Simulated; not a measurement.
# Dielectric response of BaF2 (110) films

How well do thin fluorite BaF2 (110) films screen a perpendicular field?

Main program and level: unnamed code; plane-wave DFT, PBE, built-in PAW, in the first sound run; inputs show where later runs differ.

## (1) The starting structure

The cell holds 12 atoms: 4 Ba and 8 F. Cell: a = 4.384 Å, b = 6.200 Å, c = 24.576 Å, α = 90.0°, β = 90.0°, γ = 90.0°. It derives from BaF2 (fluorite BaF2). Vacuum lies along c.

## (2) Relaxation, 12 atoms, units 4

The structure is relaxed first, because levels and dipoles at a surface follow the positions of the outer atoms.

Contents of input.yaml:

```yaml
crystal:
  lattice:
    - [4.38406204, 0.0, 0.0]
    - [0.0, 6.2, 0.0]
    - [0.0, 0.0, 24.576093065]
  atoms:
    - { symbol: Ba, position: [0.5, 0.5, 0.3662095507] }
    - { symbol: F, position: [0.0, 0.75, 0.3662095507] }
    - { symbol: F, position: [0.0, 0.25, 0.3662095507] }
    - { symbol: Ba, position: [0.0, 0.0, 0.4554031836] }
    - { symbol: F, position: [0.5, 0.25, 0.4554031836] }
    - { symbol: F, position: [0.5, 0.75, 0.4554031836] }
    - { symbol: Ba, position: [0.5, 0.5, 0.5445968164] }
    - { symbol: F, position: [0.0, 0.75, 0.5445968164] }
    - { symbol: F, position: [0.0, 0.25, 0.5445968164] }
    - { symbol: Ba, position: [0.0, 0.0, 0.6337904493] }
    - { symbol: F, position: [0.5, 0.25, 0.6337904493] }
    - { symbol: F, position: [0.5, 0.75, 0.6337904493] }
kpoints:
  mp_grid: { grid: [6, 4, 1] }
hamiltonian:
  xc: pbe
scf:
  occupations: { method: fixed }
  convergence: { dr2_threshold: 1.0e-09 }
efield:
  axis: 3
  dipole_correction: true
  ramp_position: 0.97
  ramp_width: 0.06
relax:
  f_tol: 0.003
  max_steps: 100
output:
  eigenvalues: true
  write_potential: true
  write_density: true
  volumetric_format: npy
```

On the command line:

```bash
$ dft run input.yaml --threads 8 --pin off --max-ram 12288MiB --backend cpu --events-out ev --progress --plain --runs-dir out
```

Numbers of over 12 decimals in the logs are rounded to 6 here.

Output:

```text
Engine: dft, aarch64-unknown-linux-gnu
Pseudopotentials: kind: paw
Pseudopotential: Ba, paw, valence charge 10, recommended cutoff 420 eV (normal), Ba.paw
Pseudopotential: F, paw, valence charge 7, recommended cutoff 420 eV (normal), F.paw
Functional definition: PBE
  parameter kappa = 0.804
  parameter beta = 0.066725
  exchange = pbe_x(kappa = kappa, mu = beta*pi^2/3)
  correlation = pbe_c(beta = beta)
Crystal: 12 atoms, lattice volume = 668.007 Å³
Basis set: ecut = 420 eV, 13069 PW (Γ), exchange–correlation on 60×90×360 points (8 copies of the dense FFT grid, shifted against one another)
Bands: 60, of which v1, the nominal top of the filled ones, is band 48 counted from 1 (47 counted from 0)
Symmetry: 4 space group operations
k-points: 12 of 24
Non-local potential: Ba, projectors of the file, l = 0: 3, l = 1: 2, l = 2: 2, l = 3: 2
Non-local potential: F, projectors of the file, l = 0: 2, l = 1: 2, l = 2: 1
PAW form: soft (Blöchl's): semilocal exchange-correlation on the pseudo side does not see the compensation charge
PAW one-centre angular grid: Ba, 194 points (default); XC on 64 Gauss nodes
PAW one-centre angular grid: F, 110 points (default); XC on 64 Gauss nodes
Initial density: superposition of atomic densities (neutral atoms: chi_scale 0, normalization atom), corrected by the library's trained network
Initial wavefunctions: pseudopotential atomic-orbital guess
Functional: x = pbe(κ = 0.804, μ = 0.219515), c = pbe(β = 0.066725)
SCF iter   1: F=—  HF=-30288.010073 eV  |F-HF|=—  |Δ(HF+E_count)|=         —  Δρ=7.59e-4  dr2=4.15e-3  ethr=1.77e-3  p=0.000 e·Å  D=3.79e-16 V/Å  ΔV_dip=-0.00 eV  dr2_dipole=1.39e-10  V_vac-E_F(+/−)=6.04/6.04 eV  ⟨swp⟩=5.6  Hψ=2817  notcnv=0  defer=105
efield: sawtooth ramp at fractional position 0.9700 (set: `efield.ramp_position`, or a place that a band, a saddle search or an elastic batch's reference lends), width 0.0600; the density the first Hamiltonian is built on has a dipole p = 0.000 e·Å; the dipole correction subtracts the counter field D = 3.79e-16 V/Å, which shifts the + side's vacuum level by -0.00 eV against the − side's; the planar-averaged density in the ramp window peaks in size at 5.5e-6 e/Å³
preconditioner: auto → Resta (q_TF=auto, 1.975 Å⁻¹)  ε∞=2.0  [insulator: Δε(μ)=5.161 eV  Ē_g=13.713 eV  n_scr=90 (ndim 8)  ℏωp=13.5 eV  f_vac=0.631  ε∞_Penn≈2.0  vacuum switching on, ρ_ref=1.4e-2 e/Å³]
SCF iter   2: F=—  HF=-30288.013725 eV  |F-HF|=—  |Δ(HF+E_count)|=   3.65e-3  Δρ=6.48e-4  dr2=1.65e-3  ethr=4.32e-6  p=-0.000 e·Å  D=-4.07e-6 V/Å  ΔV_dip=0.00 eV  dr2_dipole=8.41e-12  V_vac-E_F(+/−)=5.99/5.99 eV  ⟨swp⟩=3.8  Hψ=1645  notcnv=0  defer=120
density mixer auto → msr1: gapped (density of states about μ 0.00 of a free-electron gas's, 90 screened modes)
SCF iter   3: F=—  HF=-30288.013900 eV  |F-HF|=—  |Δ(HF+E_count)|=   1.75e-4  Δρ=1.85e-4  dr2=2.16e-4  ethr=1.72e-6  p=-0.000 e·Å  D=-2.87e-6 V/Å  ΔV_dip=0.00 eV  dr2_dipole=1.00e-11  V_vac-E_F(+/−)=6.00/6.00 eV  ⟨swp⟩=2.8  Hψ=1223  notcnv=0  defer=120
SCF iter   4: F=—  HF=-30288.014721 eV  |F-HF|=—  |Δ(HF+E_count)|=   8.21e-4  Δρ=7.71e-5  dr2=3.26e-5  ethr=2.25e-7  p=0.000 e·Å  D=6.95e-7 V/Å  ΔV_dip=-0.00 eV  dr2_dipole=1.85e-13  V_vac-E_F(+/−)=5.97/5.97 eV  ⟨swp⟩=4.2  Hψ=1271  notcnv=0  defer=120
SCF iter   5: F=—  HF=-30288.014720 eV  |F-HF|=—  |Δ(HF+E_count)|=   1.41e-6  Δρ=2.52e-5  dr2=3.90e-6  ethr=3.40e-8  p=0.000 e·Å  D=7.87e-7 V/Å  ΔV_dip=-0.00 eV  dr2_dipole=1.16e-12  V_vac-E_F(+/−)=5.97/5.97 eV  ⟨swp⟩=3.0  Hψ=1322  notcnv=0  defer=120
SCF iter   6: F=—  HF=-30288.014619 eV  |F-HF|=—  |Δ(HF+E_count)|=   1.01e-4  Δρ=1.42e-5  dr2=7.36e-7  ethr=4.06e-9  p=0.000 e·Å  D=2.79e-7 V/Å  ΔV_dip=-0.00 eV  dr2_dipole=4.90e-13  V_vac-E_F(+/−)=5.97/5.97 eV  ⟨swp⟩=2.0  Hψ=1218  notcnv=0  defer=119
SCF iter   7: F=—  HF=-30288.014619 eV  |F-HF|=—  |Δ(HF+E_count)|=   1.39e-7  Δρ=2.41e-6  dr2=2.24e-8  ethr=7.67e-10  p=0.000 e·Å  D=2.47e-8 V/Å  ΔV_dip=-0.00 eV  dr2_dipole=2.37e-15  V_vac-E_F(+/−)=5.97/5.97 eV  ⟨swp⟩=2.0  Hψ=1133  notcnv=0  defer=119
iter 8 did not close the SCF: its close was put off until two iterations running show no level that it waits for move by more than its bar (scf_convergence_deferred on its scf_iter line)
SCF iter   8: F=-30288.014619 eV  HF=-30288.014619 eV  |F-HF|=2.15e-9  |Δ(HF+E_count)|=   9.02e-8  Δρ=3.51e-7  dr2=6.60e-10  ethr=1.04e-12  p=-0.000 e·Å  D=-7.14e-9 V/Å  ΔV_dip=0.00 eV  dr2_dipole=1.83e-15  V_vac-E_F(+/−)=5.97/5.97 eV  ⟨swp⟩=23.8  Hψ=7257  notcnv=0
iter 9 did not close the SCF: its close was put off until two iterations running show no level that it waits for move by more than its bar (scf_convergence_deferred on its scf_iter line)
SCF iter   9: F=-30288.014619 eV  HF=-30288.014619 eV  |F-HF|=8.00e-11  |Δ(HF+E_count)|=   2.35e-9  Δρ=5.57e-8  dr2=1.65e-11  ethr=1.00e-12  p=0.000 e·Å  D=5.11e-9 V/Å  ΔV_dip=-0.00 eV  dr2_dipole=9.57e-16  V_vac-E_F(+/−)=5.97/5.97 eV  ⟨swp⟩=7.4  Hψ=4179  notcnv=0
iter 10 did not close the SCF: its close was put off until two iterations running show no level that it waits for move by more than its bar (scf_convergence_deferred on its scf_iter line)
SCF iter  10: F=-30288.014619 eV  HF=-30288.014619 eV  |F-HF|=5.46e-11  |Δ(HF+E_count)|=  2.91e-11  Δρ=1.63e-8  dr2=1.26e-12  ethr=1.00e-12  p=-0.000 e·Å  D=-5.40e-9 V/Å  ΔV_dip=0.00 eV  dr2_dipole=1.42e-15  V_vac-E_F(+/−)=5.97/5.97 eV  ⟨swp⟩=5.0  Hψ=3286  notcnv=0
SCF iter  11: F=-30288.014619 eV  HF=-30288.014619 eV  |F-HF|=1.82e-11  |Δ(HF+E_count)|=  1.82e-11  Δρ=1.45e-8  dr2=8.81e-13  ethr=1.00e-12  p=0.000 e·Å  D=3.45e-9 V/Å  ΔV_dip=-0.00 eV  dr2_dipole=8.77e-16  V_vac-E_F(+/−)=5.97/5.97 eV  ⟨swp⟩=4.9  Hψ=3001  notcnv=0
SCF 1 converged in 11 iterations: F = -30288.014619 eV  dr2 = 8.81e-13
  greatest PAW one-centre occupation: 0.955 electrons in one spin orbital (limit 2), on the Ba atom at site 3 (counted from 0), in its partial waves of l = 0
relax step   1: F+E_penalty+E_count = -30288.01461934 eV  Δ(F+E_penalty+E_count) = +0.000e0 eV  max|allowed force component| = 6.447e-1 eV/Å  Δτ_max = 0.0000 Å  (11 SCF iters, accepted)
Initial density: handed on by an earlier stage of this run
Initial wavefunctions: those handed on with the density
iter 1 solved again at ethr=9.53e-4 eV; its pass at ethr=3.10e-3 eV (dr2=9.15e-1 eV) is discarded
SCF iter   1: F=—  HF=-30288.408694 eV  |F-HF|=—  |Δ(HF+E_count)|=         —  Δρ=7.10e-3  dr2=9.16e-1  ethr=9.53e-4  p=0.000 e·Å  D=3.45e-9 V/Å  ΔV_dip=-0.00 eV  dr2_dipole=6.59e-14  V_vac-E_F(+/−)=6.24/6.24 eV  ⟨swp⟩=1.0  Hψ=3202  notcnv=0  defer=87
[...]
SCF iter   9: F=-30288.250171 eV  HF=-30288.250171 eV  |F-HF|=9.31e-10  |Δ(HF+E_count)|=  2.18e-11  Δρ=4.50e-7  dr2=4.86e-10  ethr=1.04e-12  p=-0.000 e·Å  D=-1.82e-8 V/Å  ΔV_dip=0.00 eV  dr2_dipole=7.22e-15  V_vac-E_F(+/−)=6.50/6.50 eV  ⟨swp⟩=18.6  Hψ=6064  notcnv=0
SCF 3 converged in 9 iterations: F = -30288.250171 eV  dr2 = 4.86e-10
  greatest PAW one-centre occupation: 0.955 electrons in one spin orbital (limit 2), on the Ba atom at site 6 (counted from 0), in its partial waves of l = 0
relax step   3: F+E_penalty+E_count = -30288.25017104 eV  Δ(F+E_penalty+E_count) = -2.088e-1 eV  max|allowed force component| = 9.828e-2 eV/Å  Δτ_max = 0.0945 Å  (9 SCF iters, accepted)
[...]
relax step   4: F+E_penalty+E_count = -30288.25315237 eV  Δ(F+E_penalty+E_count) = -2.981e-3 eV  max|allowed force component| = 6.599e-2 eV/Å  Δτ_max = 0.0319 Å  (9 SCF iters, accepted)
[...]
relax step   5: F+E_penalty+E_count = -30288.25640672 eV  Δ(F+E_penalty+E_count) = -3.254e-3 eV  max|allowed force component| = 1.002e-2 eV/Å  Δτ_max = 0.0209 Å  (8 SCF iters, accepted)
SCF iter   1: F=—  HF=-30288.256581 eV  |F-HF|=—  |Δ(HF+E_count)|=         —  Δρ=8.04e-5  dr2=7.04e-5  ethr=1.08e-6  p=-0.000 e·Å  D=-1.18e-8 V/Å  ΔV_dip=0.00 eV  dr2_dipole=2.74e-15  V_vac-E_F(+/−)=6.46/6.46 eV  ⟨swp⟩=3.1  Hψ=1262  notcnv=0  defer=120
efield: sawtooth ramp at fractional position 0.9700 (set: `efield.ramp_position`, or a place that a band, a saddle search or an elastic batch's reference lends), width 0.0600; the density the first Hamiltonian is built on has a dipole p = -0.000 e·Å; the dipole correction subtracts the counter field D = -1.18e-8 V/Å, which shifts the + side's vacuum level by +0.00 eV against the − side's; the planar-averaged density in the ramp window peaks in size at 2.6e-7 e/Å³
preconditioner: auto → Resta (q_TF=auto, 1.975 Å⁻¹)  ε∞=1.9  [insulator: Δε(μ)=5.599 eV  Ē_g=13.936 eV  n_scr=90 (ndim 8)  ℏωp=13.5 eV  f_vac=0.637  ε∞_Penn≈1.9  vacuum switching on, ρ_ref=1.4e-2 e/Å³]
SCF iter   2: F=—  HF=-30288.256564 eV  |F-HF|=—  |Δ(HF+E_count)|=   1.65e-5  Δρ=3.70e-5  dr2=1.32e-5  ethr=7.34e-8  p=0.000 e·Å  D=1.36e-8 V/Å  ΔV_dip=-0.00 eV  dr2_dipole=7.93e-15  V_vac-E_F(+/−)=6.46/6.46 eV  ⟨swp⟩=2.5  Hψ=1312  notcnv=0  defer=120  κ⁻¹=1.0e0(r=1)
density mixer auto → broyden: gapped, where msr1 would fit the directions that read negative (density of states about μ 0.00 of a free-electron gas's, 90 screened modes)
SCF iter   3: F=—  HF=-30288.256566 eV  |F-HF|=—  |Δ(HF+E_count)|=   1.66e-6  Δρ=1.06e-5  dr2=5.46e-7  ethr=1.37e-8  p=-0.000 e·Å  D=-6.13e-9 V/Å  ΔV_dip=0.00 eV  dr2_dipole=2.16e-14  V_vac-E_F(+/−)=6.46/6.46 eV  ⟨swp⟩=2.0  Hψ=957  notcnv=0  defer=70  κ⁻¹=1.6e-2(r=2)
SCF iter   4: F=—  HF=-30288.256456 eV  |F-HF|=—  |Δ(HF+E_count)|=   1.10e-4  Δρ=3.77e-6  dr2=6.50e-8  ethr=5.69e-10  p=-0.000 e·Å  D=-5.24e-8 V/Å  ΔV_dip=0.00 eV  dr2_dipole=1.75e-14  V_vac-E_F(+/−)=6.46/6.46 eV  ⟨swp⟩=2.1  Hψ=1076  notcnv=0  defer=67  κ⁻¹=6.9e-3(r=3)
SCF iter   5: F=—  HF=-30288.256456 eV  |F-HF|=—  |Δ(HF+E_count)|=   1.50e-8  Δρ=1.06e-6  dr2=6.33e-9  ethr=6.77e-11  p=-0.000 e·Å  D=-3.04e-8 V/Å  ΔV_dip=0.00 eV  dr2_dipole=2.42e-16  V_vac-E_F(+/−)=6.46/6.46 eV  ⟨swp⟩=2.2  Hψ=1122  notcnv=0  defer=67  κ⁻¹=5.0e-4(r=4)
SCF iter   6: F=-30288.256456 eV  HF=-30288.256456 eV  |F-HF|=5.68e-10  |Δ(HF+E_count)|=   3.26e-9  Δρ=3.17e-7  dr2=3.88e-10  ethr=1.04e-12  p=-0.000 e·Å  D=-2.28e-8 V/Å  ΔV_dip=0.00 eV  dr2_dipole=4.89e-15  V_vac-E_F(+/−)=6.46/6.46 eV  ⟨swp⟩=13.3  Hψ=5109  notcnv=0
SCF 6 converged in 6 iterations: F = -30288.256456 eV  dr2 = 3.88e-10
relax step   6: F+E_penalty+E_count = -30288.25645560 eV  Δ(F+E_penalty+E_count) = -4.888e-5 eV  max|allowed force component| = 1.257e-3 eV/Å  Δτ_max = 0.0025 Å  (6 SCF iters, accepted)
WARN: The output density's exchange-correlation potential varies sharply where the density is thin. Do not read a vacuum level from v_tot or v_xc, or from such a field of the output density. On a cell that repeats whose density bears no net charge and no dipole along the vacuum's axis use v_es (v_loc + v_h of the components); under efield.dipole_correction with no amplitude use v_es + v_field, which holds any externa [...]
SCF converged after 6 iterations
Stability not checked: this state was not tested for a lower state beside it, because the mixer in use, unlike msr1, does not test its closes by its own steps (another_mixer; see scf.mixing.algorithm and scf.lower_state_search)
Free energy (F): -30288.256456 eV
Harris-Foulkes:  -30288.256456 eV  (|F-HF|=5.68e-10)
Internal energy: -30288.256456 eV  (E = F + TS)
E sigma→0 (E₀):  -30288.256456 eV
Fermi energy:    -2.928530 eV
Dipole field:    D = 0.000000 V/Å  (p = 0.000000 e·Å, saw-weighted, corrected)
Work function:   Φ+ = 6.4601 eV   Φ− = 6.4601 eV
Levels:          The Fermi level and band energies are counted from a zero that moves with the ramp; work functions are not
--- Per-component energies (eV) ---
  E_band       = -1022.246502
  E_kinetic    = 2331.910423
  E_local      = -60169.197443  (includes V_loc(G=0)·N_el)
  E_nonlocal   = 813.932178
  E_hartree    = 29021.047253
  E_xc         = -1319.107196
  E_vxc        = -1371.066630  (∫ρ·V_xc dr)
  E_paw        = -22506.031332  (= ΣΔE_a)
  E_vpaw       = -669.935385  (= ΣTr[D̂ρ^β])
  E_aug_tail   = 0.016476  (compensation charges beyond the density's cutoff)
  E_efield     = 0.000000  (sawtooth field / dipole correction)
  E_vefield    = 0.000000  (∫n·V_field dr)
  E_ewald      = 21539.173184
  E_smearing   = -0.000000  (= −TS)
  E_closure    = 0.000000  (closes the sum)
  Σ components = -30288.256456   (vs F -30288.256456, Δ=0.00e0)
--- Forces (eV/Å), atoms counted from 1 ---
  atom   1  Ba     0.00000000     0.00000000     0.00104173
  atom   2  F      0.00000000    -0.00000983    -0.00034987
  atom   3  F      0.00000000     0.00000983    -0.00034987
  atom   4  Ba     0.00000000     0.00000000     0.00125653
  atom   5  F      0.00000000    -0.00032383    -0.00088455
  atom   6  F      0.00000000     0.00032383    -0.00088455
  atom   7  Ba     0.00000000    -0.00000000    -0.00125631
  atom   8  F      0.00000000    -0.00032381     0.00088440
  atom   9  F      0.00000000     0.00032381     0.00088440
  atom  10  Ba     0.00000000    -0.00000000    -0.00104148
  atom  11  F      0.00000000    -0.00000979     0.00034973
  atom  12  F      0.00000000     0.00000979     0.00034973
  max |Σ_I F_I| component: 1.21e-7 eV/Å
--- Band table (eV; the first three rows and the last of 12) ---
  k-point 0: bands = [... 44 lower, -3.1145, -3.1090, -2.9400, -2.9285, 2.6803, 2.8123, 3.6639, 4.0693, ... 8 higher]
  k-point 1: bands = [... 44 lower, -3.0764, -3.0734, -3.0451, -3.0417, 2.9491, 3.0332, 3.9395, 4.2210, ... 8 higher]
  k-point 2: bands = [... 44 lower, -3.1322, -3.1322, -3.0431, -3.0431, 3.4359, 3.4359, 3.9369, 3.9369, ... 8 higher]
  k-point 11: bands = [... 44 lower, -3.2026, -3.2026, -3.1892, -3.1892, 4.3474, 4.3474, 4.6380, 4.6380, ... 8 higher]
--- Relaxed structure (6 steps of the walk, 6 accepted, 0 SCFs on fresh bases) ---
  F+E_penalty+E_count = -30288.25645560 eV   max|allowed force component| = 1.257e-3 eV/Å
  atoms:
    - { symbol: Ba, position: [0.5, 0.500000, 0.371359] }
    - { symbol: F, position: [0, 0.734010, 0.366806] }
    - { symbol: F, position: [0, 0.265990, 0.366806] }
    - { symbol: Ba, position: [0, -8.555490769368291e-19, 0.450555] }
    - { symbol: F, position: [0.5, 0.252592, 0.455685] }
    - { symbol: F, position: [0.5, 0.747408, 0.455685] }
    - { symbol: Ba, position: [0.5, 0.500000, 0.549445] }
    - { symbol: F, position: [0, 0.752592, 0.544315] }
    - { symbol: F, position: [0, 0.247408, 0.544315] }
    - { symbol: Ba, position: [0, -9.216740824094115e-19, 0.628641] }
    - { symbol: F, position: [0.5, 0.234010, 0.633194] }
    - { symbol: F, position: [0.5, 0.765990, 0.633194] }
```

Wall time 81 s (8 threads of Arm Neoverse N1, shared host); peak memory 1.9 GiB; 11 min of CPU time.

Step by step:

| step | energy less that of the first step (eV) | largest force component (eV/Å) |
| --- | --- | --- |
| 1 | 0.0000 | 0.6447 |
| 2 | -0.0267 | 0.8299 |
| 3 | -0.2356 | 0.0983 |
| 4 | -0.2385 | 0.0660 |
| 5 | -0.2418 | 0.0100 |
| 6 | -0.2418 | 0.0013 |

Forces are held to the 4 operations that the run works with; a distortion that breaks them can't arise in this run.

The atoms that moved most (Å):

| atom | dx | dy | dz | length |
| --- | --- | --- | --- | --- |
| Ba10 | 0.000 | 0.000 | -0.127 | 0.127 |
| Ba1 | 0.000 | 0.000 | 0.127 | 0.127 |
| Ba7 | 0.000 | 0.000 | 0.119 | 0.119 |
| Ba4 | 0.000 | 0.000 | -0.119 | 0.119 |
| F12 | 0.000 | 0.099 | -0.015 | 0.100 |
| F11 | 0.000 | -0.099 | -0.015 | 0.100 |
| F2 | 0.000 | -0.099 | 0.015 | 0.100 |
| F3 | 0.000 | 0.099 | 0.015 | 0.100 |

This step gave:

| Item | Value |
| --- | --- |
| gap on the k-mesh | 5.609 eV |
| dipole along the normal | 1.06e-7 e·Å |
| ionisation energy, upper face | 6.460 eV |
| electron affinity, upper face | 0.8514 eV |

Running mean over 2.192 Å of the planar mean; the ramp of the sawtooth is left out. Electron's electrostatic potential energy less the highest filled level against z:

| z (Å) | electron's electrostatic potential energy less the highest filled level (eV) |
| --- | --- |
| 3.5 | 6.46 |
| 4.0 | 6.46 |
| 4.5 | 6.46 |
| 5.0 | 6.46 |
| 5.5 | 6.46 |
| 6.0 | 6.45 |
| 6.5 | 6.43 |
| 7.0 | 6.29 |
| 7.5 | 5.53 |
| 8.0 | 3.54 |
| 8.5 | 1.63 |
| 9.0 | 0.618 |
| 9.5 | -0.0458 |
| 10.0 | -0.400 |
| 10.5 | -0.335 |
| 11.0 | 0.0741 |
| 11.5 | 0.578 |
| 12.0 | 0.918 |
| 12.5 | 0.942 |
| 13.0 | 0.648 |
| 13.5 | 0.150 |
| 14.0 | -0.288 |
| 14.5 | -0.418 |
| 15.0 | -0.126 |
| 15.5 | 0.503 |
| 16.0 | 1.43 |
| 16.5 | 3.20 |
| 17.0 | 5.28 |
| 17.5 | 6.24 |
| 18.0 | 6.42 |
| 18.5 | 6.45 |
| 19.0 | 6.46 |
| 19.5 | 6.46 |
| 20.0 | 6.46 |
| 20.5 | 6.46 |
| 21.0 | 6.46 |
| 21.5 | 6.46 |

The relaxation took 6 steps and lowered the energy by 0.24 eV; the largest force on the free atoms ends at 0.0013 eV/Å.

The gap is 5.61 eV, with the valence edge 6.46 eV and the conduction edge 0.85 eV under the upper vacuum level.

## (3) Atoms held, 12 atoms, units 4, field 0.05 V/Å

A sawtooth potential applies the field, turning back in the middle of the vacuum. With the dipole correction the typed value is the field outside the slab. The induced dipole is small, so the SCF threshold is tight.

Contents of input.yaml:

```yaml
crystal:
  lattice:
    - [4.38406204, 0.0, 0.0]
    - [0.0, 6.2, 0.0]
    - [0.0, 0.0, 24.576093065]
  atoms:
    - { symbol: Ba, position: [0.5, 0.5, 0.3713585115] }
    - { symbol: F, position: [0.0, 0.7340102338, 0.3668055804] }
    - { symbol: F, position: [0.0, 0.2659897662, 0.3668055804] }
    - { symbol: Ba, position: [0.0, 0.0, 0.4505547355] }
    - { symbol: F, position: [0.5, 0.2525917449, 0.4556847076] }
    - { symbol: F, position: [0.5, 0.7474082551, 0.4556847076] }
    - { symbol: Ba, position: [0.5, 0.5, 0.5494452654] }
    - { symbol: F, position: [0.0, 0.7525917448, 0.5443152922] }
    - { symbol: F, position: [0.0, 0.2474082552, 0.5443152922] }
    - { symbol: Ba, position: [0.0, 0.0, 0.6286414874] }
    - { symbol: F, position: [0.5, 0.2340102336, 0.6331944199] }
    - { symbol: F, position: [0.5, 0.7659897664, 0.6331944199] }
kpoints:
  mp_grid: { grid: [6, 4, 1] }
hamiltonian:
  xc: pbe
scf:
  occupations: { method: fixed }
  convergence: { dr2_threshold: 1.0e-10 }
efield:
  axis: 3
  dipole_correction: true
  ramp_position: 0.97
  ramp_width: 0.06
  amplitude: 0.05
output:
  write_potential: true
  write_density: true
  volumetric_format: npy
```

Output:

```text
[...]
Crystal: 12 atoms, lattice volume = 668.007 Å³
Basis set: ecut = 420 eV, 13069 PW (Γ)
Bands: 60, of which v1, the nominal top of the filled ones, is band 48 counted from 1 (47 counted from 0)
Symmetry: 4 space group operations
k-points: 12 of 24
[...]
SCF iter   1: F=—  HF=-30297.126896 eV  |F-HF|=—  |Δ(HF+E_count)|=         —  Δρ=6.12e-2  dr2=2.81e1  ethr=3.10e-3  p=0.072 e·Å  D=1.96e-2 V/Å  ΔV_dip=-0.48 eV  dr2_dipole=6.37e-4  V_vac-E_F(+/−)=13.87/13.23 eV  ⟨swp⟩=6.4  Hψ=2716  notcnv=0  defer=118
[...]
SCF iter  12: F=-30288.257527 eV  HF=-30288.257527 eV  |F-HF|=1.46e-11  |Δ(HF+E_count)|=  5.31e-10  Δρ=1.76e-7  dr2=9.22e-11  ethr=1.00e-12  p=0.040 e·Å  D=1.08e-2 V/Å  ΔV_dip=-0.26 eV  dr2_dipole=9.57e-14  V_vac-E_F(+/−)=6.81/5.95 eV  ⟨swp⟩=22.1  Hψ=4578  notcnv=0
SCF 1 converged in 12 iterations: F = -30288.257527 eV  dr2 = 9.22e-11
[...]
SCF converged after 12 iterations
[...]
Free energy (F): -30288.257527 eV
[...]
Internal energy: -30288.257527 eV  (E = F + TS)
E sigma→0 (E₀):  -30288.257527 eV
Fermi energy:    -2.866679 eV
Dipole field:    D = 0.010770 V/Å  (p = 0.039759 e·Å, saw-weighted, corrected)
Work function:   not extracted (applied field tilts the vacuum); planar V_es + V_field profile in the machine report
[...]
--- Band table (eV; the first three rows and the last of 12) ---
  k-point 0: bands = [... 44 lower, -3.1596, -3.0452, -3.0005, -2.8675, 2.5820, 2.9042, 3.5754, 4.0552, ... 8 higher]
  k-point 1: bands = [... 44 lower, -3.1412, -3.1059, -3.0087, -2.9794, 2.8310, 3.1463, 3.8446, 4.1760, ... 8 higher]
  k-point 2: bands = [... 44 lower, -3.1865, -3.1093, -3.0764, -2.9769, 3.2862, 3.5827, 3.7816, 4.0857, ... 8 higher]
  k-point 11: bands = [... 44 lower, -3.2168, -3.1953, -3.1472, -3.1226, 4.3279, 4.3419, 4.5152, 4.7333, ... 8 higher]
```

Wall time 17 s (8 threads); peak memory 1.9 GiB; 2.2 min of CPU time.

The column dr2 measures how far the density is from self-consistency, as an energy; F and HF (Harris–Foulkes) agree once it is small.

This step gave:

- gap on the k-mesh: 5.449 eV
- dipole along the normal: 0.03976 e·Å

The dipole is 0.0398 e·Å, and the gap on the mesh 5.449 eV.

[end of part 1 of 5]

[Logs are printed without paths, hosts, clocks, repeated set-up lines and the standing remarks that a program may print on its own settings, such as how far it seeks lower states.]

[Hosts, paths, dates, database ids (printed as entryN), source tags and the programs' standing remarks are cut or masked in the printed files.]

[Maps of the electrostatic potential energy from the program leave out the sawtooth potential of an applied field or a dipole correction, so their vacuum need not be flat; planar profiles and work functions include it.]
